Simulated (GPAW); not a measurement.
# The basis that the transmission of a Ru chain with two Se atoms in line needs, part 2 of 2

Aim: T(E), conductance and thermopower of a Ru chain with two Se atoms in line, and what cheaper settings cost in accuracy.

GPAW 26.7.0; GPAW LCAO, PAW setups; Landauer transmission from Green's functions with principal layers (ASE), zero bias.

So far, transmission at the Fermi level (one spin): step 2 (double-zeta polarised basis, PBE, GPAW) 2.49; step 3 (basis szp(dzp), PBE, GPAW) 2.49; step 4 (basis sz(dzp), PBE, GPAW) 2.38; step 5 (RPBE) 2.48.

### 8. SCF mesh 1×1×6

The SCF mesh sets the Fermi level of the repeated cell.

This step: GPAW LCAO, PAW setups; Landauer transmission from Green's functions with principal layers (ASE), zero bias (GPAW 26.7.0).

Contents of run.py:

```python
import json
import numpy as np
from ase import Atoms
from ase.transport.calculators import TransportCalculator
from gpaw import GPAW, FermiDirac
from gpaw.lcao.tools import get_lcao_hamiltonian
from scipy.linalg import eigh

# The junction with lead layers at both ends, along the third cell vector
device = Atoms(
    ['Ru', 'Ru', 'Ru', 'Ru', 'Ru', 'Ru', 'Ru', 'Se', 'Se', 'Ru', 'Ru', 'Ru', 'Ru', 'Ru', 'Ru', 'Ru'],
    positions=[
        [4.50000, 4.50000, 1.12500],
        [4.50000, 4.50000, 3.37500],
        [4.50000, 4.50000, 5.62500],
        [4.50000, 4.50000, 7.87500],
        [4.50000, 4.50000, 10.12500],
        [4.50000, 4.50000, 12.37500],
        [4.50000, 4.50000, 14.62500],
        [4.50000, 4.50000, 16.86850],
        [4.50000, 4.50000, 19.16850],
        [4.50000, 4.50000, 21.41200],
        [4.50000, 4.50000, 23.66200],
        [4.50000, 4.50000, 25.91200],
        [4.50000, 4.50000, 28.16200],
        [4.50000, 4.50000, 30.41200],
        [4.50000, 4.50000, 32.66200],
        [4.50000, 4.50000, 34.91200]],
    cell=[[9.0, 0.0, 0.0], [0.0, 9.0, 0.0], [0.0, 0.0, 36.037]],
    pbc=True)

# One principal layer of the lead: the first 5 atoms of the device
lead = Atoms(
    ['Ru', 'Ru', 'Ru', 'Ru', 'Ru'],
    positions=[
        [4.50000, 4.50000, 1.12500],
        [4.50000, 4.50000, 3.37500],
        [4.50000, 4.50000, 5.62500],
        [4.50000, 4.50000, 7.87500],
        [4.50000, 4.50000, 10.12500]],
    cell=[[9.0, 0.0, 0.0], [0.0, 9.0, 0.0], [0.0, 0.0, 11.25]],
    pbc=True)

settings = dict(mode='lcao', basis='dzp', xc='PBE', h=0.2,
                occupations=FermiDirac(0.1), maxiter=250,
                mixer=dict(beta=0.1, nmaxold=8, weight=100.0),
                convergence=dict(density=0.0001))
energies = np.arange(-2, 2 + 1e-9, 0.05)
eta = 0.0001
n1, n2 = 1, 1
# k and -k transmit alike, so half of the mesh across the current serves
mesh = [(i, j) for i in range(n1) for j in range(n2) if (i, j) <= (-i % n1, -j % n2)]
weights = np.array([1 if (i, j) == (-i % n1, -j % n2) else 2 for i, j in mesh]) / (n1 * n2)

# [... helper functions left out ...]
fermi_lead = ground_state(lead, (1, 1, 10), 'lead.txt')
fermi_device = ground_state(device, (1, 1, 6), 'device.txt')
# [... loop over the mesh left out, but for ...]
        # Shift the lead onto the potential of the device's first layer
        shift = ((H[:, 0, 0] - H0[:, 0, 0]) / S0[0, 0]).real.mean()
# [...]
kT = 8.617333e-5 * 77
bias = [0.1, 0.2, 0.5, 1.0, 1.5, 2.0]
# [... integrals and printing left out ...]
```

Launch:

```console
OMP_NUM_THREADS=1 OPENBLAS_NUM_THREADS=1 python run.py
```

What it wrote:

```text
basis functions: device 432, principal layer 145
Fermi level: lead -3.4328 eV, device -3.4704 eV; lead shifted by -0.0076 eV
largest coupling past the next layer 2.00e-05 eV, largest misfit of the first layer 0.074 eV
  E-E_F (eV)   T (one spin)  [channel counts left out]
    -2.000    2.6404e+00
    -1.950    2.6484e+00
    -1.900    2.6553e+00
    -1.850    2.6611e+00
    -1.800    2.6657e+00
    -1.750    2.6687e+00
    -1.700    2.6699e+00
    -1.650    2.6689e+00
    -1.600    2.6651e+00
    -1.550    2.6581e+00
    -1.500    2.6473e+00
    -1.450    2.6324e+00
    -1.400    2.6129e+00
    -1.350    2.5882e+00
    -1.300    2.5565e+00
    -1.250    2.5175e+00
[...]
1.650    1.7682e+00
     1.700    1.7455e+00
     1.750    1.7189e+00
     1.800    1.6906e+00
     1.850    1.6606e+00
     1.900    1.6282e+00
     1.950    1.5909e+00
     2.000    1.5420e+00
conductance at 77 K: 2.4883 G0 a cell; thermopower 0.1666 uV/K
current from the zero-bias T(E) at 0.1 V: 19.274 uA
current from the zero-bias T(E) at 0.2 V: 38.516 uA
current from the zero-bias T(E) at 0.5 V: 95.79 uA
current from the zero-bias T(E) at 1.0 V: 188.67 uA
current from the zero-bias T(E) at 1.5 V: 278.47 uA
current from the zero-bias T(E) at 2.0 V: 366.67 uA
```

Elapsed: 8.8 min, on 1 thread of Intel Xeon Platinum 8259CL at 2.50GHz (Skylake/Cascade Lake), shared host; peak memory 1.4 GiB.

Numbers from this step:

- conductance: 2.488 G₀
- largest coupling past the next principal layer: 2.00e-5 eV
- largest misfit of the first principal layer: 0.07414 eV
- shift that aligns the lead: -0.007594 eV
- transmission at the Fermi level (one spin): 2.489

One spin. The transmission, zone mean by energy, zero at the Fermi level:

```tsv
energy (eV)	transmission, zone mean
-2.000	2.64
-1.800	2.67
-1.600	2.67
-1.400	2.61
-1.200	2.51
-1.000	2.49
-0.800	2.46
-0.600	2.46
-0.400	2.48
-0.200	2.51
0.000	2.49
0.200	2.41
0.400	2.30
0.600	2.19
0.800	2.11
1.000	2.04
1.200	1.97
1.400	1.88
1.600	1.79
1.800	1.69
2.000	1.54
```

Not self-consistent under bias; the bias window is split evenly. The current through one cell, from the zero-bias transmission by bias:

```tsv
bias (V)	current through one cell, from the zero-bias transmission (μA)
0.100	19.3
0.200	38.5
0.500	95.8
1.000	189
1.500	278
2.000	367
```

Transmission of the three most open eigenchannels against energy, zero at the Fermi level:

```tsv
energy (eV)	channel 1	channel 2	channel 3
-2.00	0.990	0.990	0.660
-1.90	0.994	0.994	0.667
-1.80	0.997	0.997	0.671
-1.70	0.999	0.999	0.673
-1.55	0.995	0.995	0.669
-1.45	0.985	0.985	0.662
-1.35	0.970	0.970	0.648
-1.25	0.950	0.950	0.617
-1.15	0.926	0.926	0.655
-1.05	0.902	0.902	0.692
-0.90	0.868	0.868	0.735
-0.80	0.853	0.853	0.755
-0.70	0.842	0.842	0.771
-0.60	0.836	0.836	0.786
-0.50	0.832	0.832	0.801
-0.40	0.829	0.829	0.819
-0.25	0.852	0.823	0.823
-0.15	0.873	0.815	0.815
-0.05	0.889	0.804	0.804
0.00	0.895	0.797	0.797
0.05	0.899	0.788	0.788
0.15	0.902	0.768	0.768
0.25	0.900	0.744	0.744
0.40	0.893	0.703	0.703
0.50	0.892	0.674	0.674
0.60	0.895	0.646	0.646
0.70	0.905	0.619	0.619
0.80	0.919	0.593	0.593
0.90	0.936	0.569	0.569
1.05	0.958	0.533	0.533
1.15	0.970	0.509	0.509
1.25	0.978	0.484	0.484
1.35	0.986	0.459	0.459
1.45	0.992	0.434	0.434
1.55	0.997	0.409	0.409
1.70	0.998	0.374	0.374
1.80	0.987	0.352	0.352
1.90	0.970	0.329	0.329
2.00	0.950	0.296	0.296
```

The conductance equals that of the dzp run to 0.2 %.

### 9. SCF mesh 1×1×1, grid spacing 0.22, mixing 0.02

The SCF mesh sets the Fermi level of the repeated cell. The real-space grid carries density and potential; a coarse one breaks translation symmetry along the lead and scatters electrons that should pass. Mixing changes the road to self-consistency, not its end. The mixing history changes the road to self-consistency, not its end.

run.py: that of step 8 with these lines changed.

```diff
@@ -43,5 +43,5 @@
 
-settings = dict(mode='lcao', basis='dzp', xc='PBE', h=0.2,
+settings = dict(mode='lcao', basis='dzp', xc='PBE', h=0.22,
                 occupations=FermiDirac(0.1), maxiter=250,
-                mixer=dict(beta=0.1, nmaxold=8, weight=100.0),
+                mixer=dict(beta=0.02, nmaxold=5, weight=100.0),
                 convergence=dict(density=0.0001))
@@ -56,3 +56,3 @@
 fermi_lead = ground_state(lead, (1, 1, 10), 'lead.txt')
-fermi_device = ground_state(device, (1, 1, 6), 'device.txt')
+fermi_device = ground_state(device, (1, 1, 1), 'device.txt')
 # [... loop over the mesh left out, but for ...]
```

What it wrote:

```text
basis functions: device 432, principal layer 145
Fermi level: lead -3.4327 eV, device -3.4566 eV; lead shifted by -0.0473 eV
largest coupling past the next layer 2.00e-05 eV, largest misfit of the first layer 0.078 eV
  E-E_F (eV)   T (one spin)  [channel counts left out]
    -2.000    2.6647e+00
    -1.950    2.6727e+00
    -1.900    2.6790e+00
    -1.850    2.6837e+00
    -1.800    2.6865e+00
    -1.750    2.6872e+00
    -1.700    2.6852e+00
    -1.650    2.6802e+00
    -1.600    2.6715e+00
    -1.550    2.6587e+00
    -1.500    2.6413e+00
    -1.450    2.6191e+00
    -1.400    2.5918e+00
    -1.350    2.5592e+00
    -1.300    2.5234e+00
    -1.250    2.4907e+00
[...]
1.650    1.7368e+00
     1.700    1.7019e+00
     1.750    1.6618e+00
     1.800    1.6167e+00
     1.850    1.5663e+00
     1.900    1.5092e+00
     1.950    1.4419e+00
     2.000    1.3537e+00
conductance at 77 K: 2.4392 G0 a cell; thermopower 0.2438 uV/K
current from the zero-bias T(E) at 0.1 V: 18.893 uA
current from the zero-bias T(E) at 0.2 V: 37.757 uA
current from the zero-bias T(E) at 0.5 V: 93.911 uA
current from the zero-bias T(E) at 1.0 V: 185.13 uA
current from the zero-bias T(E) at 1.5 V: 273.48 uA
current from the zero-bias T(E) at 2.0 V: 359.87 uA
```

Run time: 4.4 min. Hardware: 1 thread; peak memory 1.1 GiB.

The run finished with changed settings (scf_mesh = [1, 1, 1], h = 0.22, beta = 0.02 and nmaxold = 5); it serves as a test.

The two runs compared:

```tsv
quantity	this run	sound run	difference
conductance (G₀)	2.4392	2.4925	-0.0533
largest coupling past the next principal layer (eV)	2.002e-5	2.002e-5	-7.5e-9
largest misfit of the first principal layer (eV)	0.078440	0.079452	-0.00101
shift that aligns the lead (eV)	-0.047327	-0.0041497	-0.0432
transmission at the Fermi level (one spin)	2.4396	2.4929	-0.0533
```

The two runs differ clearly in the shift that aligns the lead: -0.0473 eV against -0.00415 eV.

### 10. What came out

```yaml
conductance: 2.49 G₀
transmission_at_the_fermi_level_mean_of_the_spins: 2.49
thermopower: about 0 (under 1.5 μV/K)
```

What this shows: In the dzp basis the junction conducts 2.49 G₀ at 77 K, with T = 2.49 a spin at the Fermi level; the sz basis reaches that conductance within 10 %. At the Fermi level the three most open eigenchannels pass 0.89, 0.80 and 0.80. Measured against the first run (dzp), the nearest curve is that of dzp-RPBE (r.m.s. 0.014) and the farthest that of sz (0.14). Over the compared runs wall time goes from 203 s (sz) to 396 s (dzp-RPBE), on a shared host. The geometry was built from estimated bond lengths and not relaxed, so the numbers describe this model structure. The run had no spin polarisation, so a magnetic state, which chains and small molecules with open shells often have, wasn't tested. An evenly spaced straight chain is an idealisation: free chains tend to dimerise, zigzag or, where a band edge lies near the Fermi level, turn magnetic. The currents use the zero-bias T(E) throughout, which holds only while the bias is small against the distance to the nearest feature. The energy step is wider than the thermal energy, so the conductance and thermopower rest on interpolation of T(E).

[Logs are printed without paths, hosts, clocks, repeated set-up lines and the standing remarks that a program may print on its own settings, such as how far it seeks lower states.]

[Hosts, paths, dates, database ids (printed as entryN), source tags and the programs' standing remarks are cut or masked in the printed files.]
